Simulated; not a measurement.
# Ag/LiH/TiAl: conductance against the thickness of the layer, part 2 of 6

Aim: the conductance of Ag/LiH/TiAl junctions as the barrier thickens. The lower electrode is Ag fcc(001), the upper one TiAl L1_0(001); the barrier is LiH rock salt(001) (non-polar). In the first transport cell, after relaxation, the nearest pair of electrode and barrier is Ag–Li at 3.12 Å, along the normal, at the lower face and Ti–H at 1.97 Å, along the normal, at the upper one. All share a net of side 2.934 Å, which strains the lower electrode by +0.0 %, the upper one by +4.0 % and the barrier by +3.5 %, against typed lattice constants near PBE's. The first steps treat the bulk electrodes alone.

PBE DFT, plane waves, PAW files (the session's first sound run).

So far: The starting structure; Layer spacing of the electrode, electrode Ag fcc(001); The strained electrode, electrode TiAl L1 0(001).

## Step 4: Relaxing the interfaces

System of this step: Ag/LiH/TiAl. The cell holds 16 atoms: 4 Ag, 4 H, 4 Li, 2 Ti and 2 Al. Its edges and angles: a = 2.934 Å, b = 2.934 Å, c = 38.878 Å, α = 90.0°, β = 90.0°, γ = 90.0°. Vacuum lies along c.

Tunnelling depends exponentially on distance, so the interfaces are relaxed first. A short slab in vacuum serves: only the barrier and the layers next to it are taken over, and later cells can add or drop layers in the barrier's middle. The dipole correction removes the field that unlike faces would set up across the vacuum.

Input file input.yaml:

```yaml
crystal:
  lattice:
    - [2.934, 0.0, 0.0]
    - [0.0, 2.934, 0.0]
    - [0.0, 0.0, 38.8778336715]
  atoms:
    - { symbol: Ag, position: [0.5, 0.5, 0.2057727822] }
    - { symbol: Ag, position: [0.0, 0.0, 0.259151376] }
    - { symbol: Ag, position: [0.5, 0.5, 0.3125299699] }
    - { symbol: Ag, position: [0.0, 0.0, 0.3659085637] }
    - { symbol: H, position: [0.5, 0.5, 0.4374146055] }
    - { symbol: Li, position: [0.0, 0.0, 0.4374146055] }
    - { symbol: H, position: [0.0, 0.0, 0.4877323292] }
    - { symbol: Li, position: [0.5, 0.5, 0.4877323292] }
    - { symbol: H, position: [0.5, 0.5, 0.5380500529] }
    - { symbol: Li, position: [0.0, 0.0, 0.5380500529] }
    - { symbol: H, position: [0.0, 0.0, 0.5883677766] }
    - { symbol: Li, position: [0.5, 0.5, 0.5883677766] }
    - { symbol: Ti, position: [0.0, 0.0, 0.64158552] }
    - { symbol: Al, position: [0.5, 0.5, 0.6924660859] }
    - { symbol: Ti, position: [0.0, 0.0, 0.7433466519] }
    - { symbol: Al, position: [0.5, 0.5, 0.7942272178] }
kpoints:
  mp_grid: { grid: [8, 8, 1] }
scf:
  occupations: { method: fermi_dirac, width: 0.1 }
  max_iter: 150
hamiltonian:
  xc: pbe
efield:
  axis: 3
  dipole_correction: true
relax:
  f_tol: 0.04
  max_steps: 60
output:
  forces: true
```

Started as:

```console
$ dft run input.yaml --threads 4 --pin off --max-ram 12288MiB --backend cpu --events-out ev --progress --plain --runs-dir out
```

Numbers of over 12 decimals in the logs are rounded to 6 here.

The log of the run:

```text
[...]
Crystal: 16 atoms, lattice volume = 334.674 Å³
Basis set: ecut = 420 eV, 6429 PW (Γ), exchange–correlation on 40×40×540 points (8 copies of the dense FFT grid, shifted against one another)
Bands: 77, of which v1, the nominal top of the filled ones, is band 61 counted from 1 (60 counted from 0)
Symmetry: 8 space group operations
[...]
k-points: 15 of 64
[...]
SCF iter   1: F=—  HF=-37321.097257 eV  |F-HF|=—  |Δ(HF+E_count)|=         —  Δρ=5.34e-3  dr2=2.65e0  ethr=1.77e-3  p=0.009 e·Å  D=5.13e-3 V/Å  ΔV_dip=-0.20 eV  dr2_dipole=1.91e0  V_vac-E_F(+/−)=4.01/4.21 eV  ⟨swp⟩=9.3  Hψ=5075  notcnv=0  defer=7
efield: sawtooth ramp at fractional position 0.9500 (placed from the atoms, in the widest stretch of the axis that holds none; the zero of the levels goes with the place), width 0.1000; the density the first Hamiltonian is built on has a dipole p = 0.009 e·Å; the dipole correction subtracts the counter field D = 5.13e-3 V/Å, which shifts the + side's vacuum level by -0.20 eV against the − side's; the planar-averaged density in the ramp window peaks in size at 3.3e-5 e/Å³
[...]
SCF iter   2: F=—  HF=-37321.066958 eV  |F-HF|=—  |Δ(HF+E_count)|=   3.03e-2  Δρ=1.31e-3  dr2=1.78e-2  ethr=1.77e-3  p=-0.002 e·Å  D=-1.14e-3 V/Å  ΔV_dip=0.04 eV  dr2_dipole=4.39e-5  V_vac-E_F(+/−)=4.18/4.14 eV  ⟨swp⟩=1.2  Hψ=1346  notcnv=0  defer=11
[...]
SCF iter   6: F=-37321.065976 eV  HF=-37321.065984 eV  |F-HF|=7.82e-6  |Δ(HF+E_count)|=   1.43e-6  Δρ=4.71e-5  dr2=1.52e-5  ethr=3.28e-8  p=-0.004 e·Å  D=-2.14e-3 V/Å  ΔV_dip=0.08 eV  dr2_dipole=2.35e-10  V_vac-E_F(+/−)=4.24/4.16 eV  ⟨swp⟩=3.0  Hψ=4202  notcnv=0
WARN: efield: at this solve's end the planar-averaged density reaches 1.06e-5 e/Å³ inside the ramp window [0.9243, 0.0757] (bound 1e-5 e/Å³), and -3.42e-6 e/Å³ on another of its planes; the window's nearer edge stands 5.06 Å from this solve's nearest atom along the axis. Its work functions, free energy, forces, stress, dipole, levels and responses can be off, and this figure does not tell by how much. A short vacuum, a low `basis.ecutwfc` or `basis.ecutrho_ratio` and negative occupations (`scf.occupations.method`) can put density there. See the manual's quickstart, § The vacuum guard
SCF 1 converged in 6 iterations: F = -37321.065976 eV  dr2 = 1.52e-5
[...]
relax step   1: F+E_penalty+E_count = -37321.06597649 eV  Δ(F+E_penalty+E_count) = +0.000e0 eV  max|allowed force component| = 5.141e-1 eV/Å  Δτ_max = 0.0000 Å  (6 SCF iters, dr2 threshold 4.00e-5 eV, accepted)
[...]
SCF iter   1: F=—  HF=-37321.312055 eV  |F-HF|=—  |Δ(HF+E_count)|=         —  Δρ=8.21e-3  dr2=1.14e0  ethr=9.37e-4  p=-0.004 e·Å  D=-2.14e-3 V/Å  ΔV_dip=0.08 eV  dr2_dipole=9.98e-2  V_vac-E_F(+/−)=4.23/4.15 eV  ⟨swp⟩=1.0  Hψ=4218  notcnv=0  defer=22
efield: sawtooth ramp at fractional position 0.9500 (handed on by an earlier solve), width 0.1000; the density the first Hamiltonian is built on has a dipole p = -0.004 e·Å; the dipole correction subtracts the counter field D = -2.14e-3 V/Å, which shifts the + side's vacuum level by +0.08 eV against the − side's; the planar-averaged density in the ramp window peaks in size at 5.9e-6 e/Å³
[...]
SCF iter   2: F=—  HF=-37321.219580 eV  |F-HF|=—  |Δ(HF+E_count)|=   9.25e-2  Δρ=3.52e-3  dr2=1.53e-1  ethr=9.31e-4  p=0.008 e·Å  D=4.58e-3 V/Å  ΔV_dip=-0.18 eV  dr2_dipole=1.21e-2  V_vac-E_F(+/−)=3.97/4.15 eV  ⟨swp⟩=2.8  Hψ=1940  notcnv=0  defer=23
[...]
SCF iter   8: F=-37321.207290 eV  HF=-37321.207292 eV  |F-HF|=1.87e-6  |Δ(HF+E_count)|=   1.40e-6  Δρ=2.46e-5  dr2=2.86e-6  ethr=1.35e-8  p=0.014 e·Å  D=7.42e-3 V/Å  ΔV_dip=-0.29 eV  dr2_dipole=1.27e-7  V_vac-E_F(+/−)=3.86/4.15 eV  ⟨swp⟩=4.3  Hψ=3582  notcnv=0
SCF 2 converged in 8 iterations: F = -37321.207290 eV  dr2 = 2.86e-6
relax step   2: F+E_penalty+E_count = -37321.20728972 eV  Δ(F+E_penalty+E_count) = -1.413e-1 eV  max|allowed force component| = 4.586e-1 eV/Å  Δτ_max = 0.1966 Å  (8 SCF iters, dr2 threshold 1.65e-5 eV, accepted)
[...]
SCF iter   7: F=-37321.254765 eV  HF=-37321.254768 eV  |F-HF|=2.54e-6  |Δ(HF+E_count)|=   7.16e-7  Δρ=2.19e-5  dr2=3.65e-6  ethr=1.08e-8  p=0.018 e·Å  D=1.00e-2 V/Å  ΔV_dip=-0.39 eV  dr2_dipole=6.05e-7  V_vac-E_F(+/−)=3.77/4.16 eV  ⟨swp⟩=4.7  Hψ=3575  notcnv=0
SCF 3 converged in 7 iterations: F = -37321.254765 eV  dr2 = 3.65e-6
relax step   3: F+E_penalty+E_count = -37321.25476521 eV  Δ(F+E_penalty+E_count) = -4.748e-2 eV  max|allowed force component| = 7.914e-2 eV/Å  Δτ_max = 0.1473 Å  (7 SCF iters, dr2 threshold 1.31e-5 eV, accepted)
[...]
relax step   4: F+E_penalty+E_count = -37321.26679979 eV  Δ(F+E_penalty+E_count) = -1.203e-2 eV  max|allowed force component| = 3.072e-2 eV/Å  Δτ_max = 0.0883 Å  (8 SCF iters, accepted)
[...]
SCF iter   9: F=-37321.271438 eV  HF=-37321.271438 eV  |F-HF|=8.52e-9  |Δ(HF+E_count)|=   8.14e-8  Δρ=2.63e-6  dr2=3.35e-8  ethr=8.20e-11  p=0.018 e·Å  D=9.85e-3 V/Å  ΔV_dip=-0.38 eV  dr2_dipole=1.81e-11  V_vac-E_F(+/−)=3.80/4.19 eV  ⟨swp⟩=4.1  Hψ=3591  notcnv=0
[...]
SCF 5 converged in 9 iterations: F = -37321.271438 eV  dr2 = 3.35e-8
relax step   5: F+E_penalty+E_count = -37321.27143775 eV  Δ(F+E_penalty+E_count) = -4.638e-3 eV  max|allowed force component| = 1.587e-2 eV/Å  Δτ_max = 0.0992 Å  (9 SCF iters, accepted)
SCF converged after 9 iterations
Free energy (F): -37321.271438 eV
[...]
Internal energy: -37321.078013 eV  (E = F + TS)
E sigma→0 (E₀):  -37321.174725 eV
Entropy (-TS):   -0.193425 eV (-12.089 meV/atom)
Fermi energy:    4.665385 eV
Dipole field:    D = 0.009856 V/Å  (p = 0.018229 e·Å, saw-weighted, corrected)
Work function:   Φ+ = 3.8021 eV   Φ− = 4.1854 eV
Levels:          The Fermi level and band energies are counted from a zero that moves with the ramp; work functions are not
Vacuum region:   at the solve's end the planar-averaged density reaches 1.23e-5 e/Å³ inside the ramp window [0.9243, 0.0757] (bound 1e-5 e/Å³); by the running means of the window's planes the mean density over a ramp is at most 1.06e-5 e/Å³, which is held to the bound (the quickstart, § The vacuum guard, A window that rings)
[...]
--- Forces (eV/Å), atoms counted from 1 ---
  atom   1  Ag     0.00000000     0.00000000     0.00103990
  atom   2  Ag    -0.00000000     0.00000000    -0.00546466
  atom   3  Ag     0.00000000     0.00000000     0.01054752
  atom   4  Ag    -0.00000000     0.00000000    -0.01153531
  atom   5  H     -0.00000000     0.00000000     0.00924823
  atom   6  Li     0.00000000     0.00000000    -0.01552031
  atom   7  H     -0.00000000     0.00000000     0.00414219
  atom   8  Li     0.00000000     0.00000000    -0.00455972
  atom   9  H     -0.00000000     0.00000000     0.01587362
  atom  10  Li     0.00000000     0.00000000    -0.01088729
  atom  11  H      0.00000000     0.00000000     0.00287781
  atom  12  Li    -0.00000000     0.00000000     0.00700574
  atom  13  Ti     0.00000000     0.00000000     0.00220093
  atom  14  Al    -0.00000000     0.00000000     0.00046879
  atom  15  Ti    -0.00000000     0.00000000    -0.01308027
  atom  16  Al     0.00000000     0.00000000     0.00767271
  max |Σ_I F_I| component: 2.99e-5 eV/Å
--- Relaxed structure (5 steps of the walk, 5 accepted, 0 SCFs on fresh bases) ---
  F+E_penalty+E_count = -37321.27143775 eV   max|allowed force component| = 1.587e-2 eV/Å
  atoms:
    - { symbol: Ag, position: [0.5, 0.5, 0.198792] }
    - { symbol: Ag, position: [0, 0.0, 0.250726] }
    - { symbol: Ag, position: [0.5, 0.5, 0.303857] }
    - { symbol: Ag, position: [0, 0.0, 0.356192] }
    - { symbol: H, position: [0.5, 0.5, 0.440103] }
    - { symbol: Li, position: [0, 0.0, 0.436444] }
    - { symbol: H, position: [0, 0.0, 0.491342] }
    - { symbol: Li, position: [0.5, 0.5, 0.487970] }
    - { symbol: H, position: [0.5, 0.5, 0.543089] }
    - { symbol: Li, position: [0, 0.0, 0.539522] }
    - { symbol: H, position: [0, 0.0, 0.596617] }
    - { symbol: Li, position: [0.5, 0.5, 0.591471] }
    - { symbol: Ti, position: [0, 0.0, 0.647321] }
    - { symbol: Al, position: [0.5, 0.5, 0.695360] }
    - { symbol: Ti, position: [0, 0.0, 0.746790] }
    - { symbol: Al, position: [0.5, 0.5, 0.792522] }
```

It took 33 s on 4 threads of Arm Neoverse V2, shared host; peak memory 1 GiB; 2.1 min of CPU time.

Relaxation path:

```
step  energy less that of the first step (eV)  largest force component (eV/Å)
   1                                   0.0000                          0.5141
   2                                  -0.1413                          0.4586
   3                                  -0.1888                          0.0791
   4                                  -0.2008                          0.0307
   5                                  -0.2055                          0.0159
```

The run keeps the 8 symmetry operations that it works with, so distortions that break them were not tested.

The atoms that moved most (Å):

```
atom     dx     dy      dz  length
 Ag4  0.000  0.000  -0.378   0.378
 Ag3  0.000  0.000  -0.337   0.337
 Ag2  0.000  0.000  -0.328   0.328
 H11  0.000  0.000   0.321   0.321
 Ag1  0.000  0.000  -0.271   0.271
Ti13  0.000  0.000   0.223   0.223
  H9  0.000  0.000   0.196   0.196
  H7  0.000  0.000   0.140   0.140
```

This step gave:

```
free energy  : -37321.2714 eV
Fermi energy : 4.665 eV
```

The largest force component on a free atom ends at 0.016 eV/Å. At one or more of this run's solves the program warned of density in the dipole ramp over its bound, where dipole, forces and levels can be off.

(Continued in part 3 of 6.)

[Logs are printed without paths, hosts, clocks, repeated set-up lines and the standing remarks that a program may print on its own settings, such as how far it seeks lower states.]

[Hosts, paths, dates, database ids (printed as entryN), source tags and the programs' standing remarks are cut or masked in the printed files.]
